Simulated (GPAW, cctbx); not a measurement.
## By hand: from a DFT structure factor to an extinction distance in FeO

FeO, Fm-3m (no. 225), a = 4.3218 Å, b = 4.3218 Å, c = 4.3218 Å, α = 90.00°, β = 90.00°, γ = 90.00°.

| atom | mult. | x | y | z |
| --- | --- | --- | --- | --- |
| Fe1 | 4 | 0 | 0 | 0 |
| O1 | 4 | 1/2 | 0 | 0 |

The structure was built from the rock-salt structure type, with a starting volume within about 10 % of a database entry's, and then relaxed; it need not be the stable form.

A DFT run (GPAW, PBE, 550 eV, 8×8×8 k-points, Fermi–Dirac width 0.05 eV, spin-polarised) gives the static X-ray structure factor of 111 as 56.734 e for the conventional cell; superposed free atoms give 57.495 e. **Problem.** Find the Fourier component V of the crystal potential and the two-beam extinction distance at 200 kV in both cases.

## 1. Geometry

The cell volume is Ω = 80.72 Å³ and d(111) = 2.4952 Å, so g = 1/d = 0.4008 Å⁻¹.

## 2. The nuclei

Electrons feel nuclei as well as electrons, so the nuclear charges are summed with the same phases.

Phase sums Σ exp(2πi h·x), turned so that the total is real and positive: Fe +4.000, O -4.000. Then F_Z = 26 × (+4.000) + 8 × (-4.000) = 72.00 e. The electron term has the same sign for this reflection.

## 3. Mott–Bethe

Poisson's equation, term by term, gives V = (e/4πε₀)(F_Z − F)/(πΩg²), with e/4πε₀ = 14.3996 V Å.

The prefactor is 14.3996 × 2.4952²/(π × 80.72) = 0.35352 V per electron. Free atoms: (72.00 − 57.495) × 0.35352 = 5.128 V. Crystal: (72.00 − 56.734) × 0.35352 = 5.397 V. F changes by -1.32 % and V by +5.2 %: the same 0.76 e is measured against F_Z − F = 14.5 e in place of F = 57.5 e.

## 4. Extinction distance

In the two-beam case ξ = 1/(λU) with U = 2γm₀eV/h², that is ξ = 150.41 V Å²/(γλV).

At 200 kV, λ = 0.02508 Å and γ = 1.3914. Free atoms: ξ = 841 Å. Crystal: ξ = 799 Å. The thickness fringes go as sin²(πt/ξ), so the two patterns slip by a quarter of a period when t|1/ξ₁ − 1/ξ₀| = 1/4, at t ≈ 401 nm. Thermal motion, absorption and many-beam coupling, left out here, change a real pattern.

## 5. Answer

V(111) is 5.40 V against 5.13 V, and ξ is 799 against 841 Å. Limits: static atoms, two beams; a ferromagnetic start is the only order tried, and the real ground state may be antiferromagnetic or insulating; no Hubbard U on Fe.

Measured cost of the runs behind these results (FeO), on shared hosts:

| program | run | level | atoms | k-mesh | cutoff | hardware | wall time |
| --- | --- | --- | --- | --- | --- | --- | --- |
| GPAW | relaxation | PBE, spin-polarised | 2 | 6×6×6 | 900 eV | 4 MPI ranks of Arm Neoverse V1 | 17 s |
| GPAW | SCF and density | PBE, spin-polarised | 2 | 8×8×8 | 550 eV | 4 MPI ranks of Arm Neoverse V1 | 8.2 s |
| cctbx | structure factors | – | – | – | – | 1 thread of Arm Neoverse V1 | 0.27 s |

Each time is that of one step. Some steps read the files of earlier runs, which need not all be listed here.
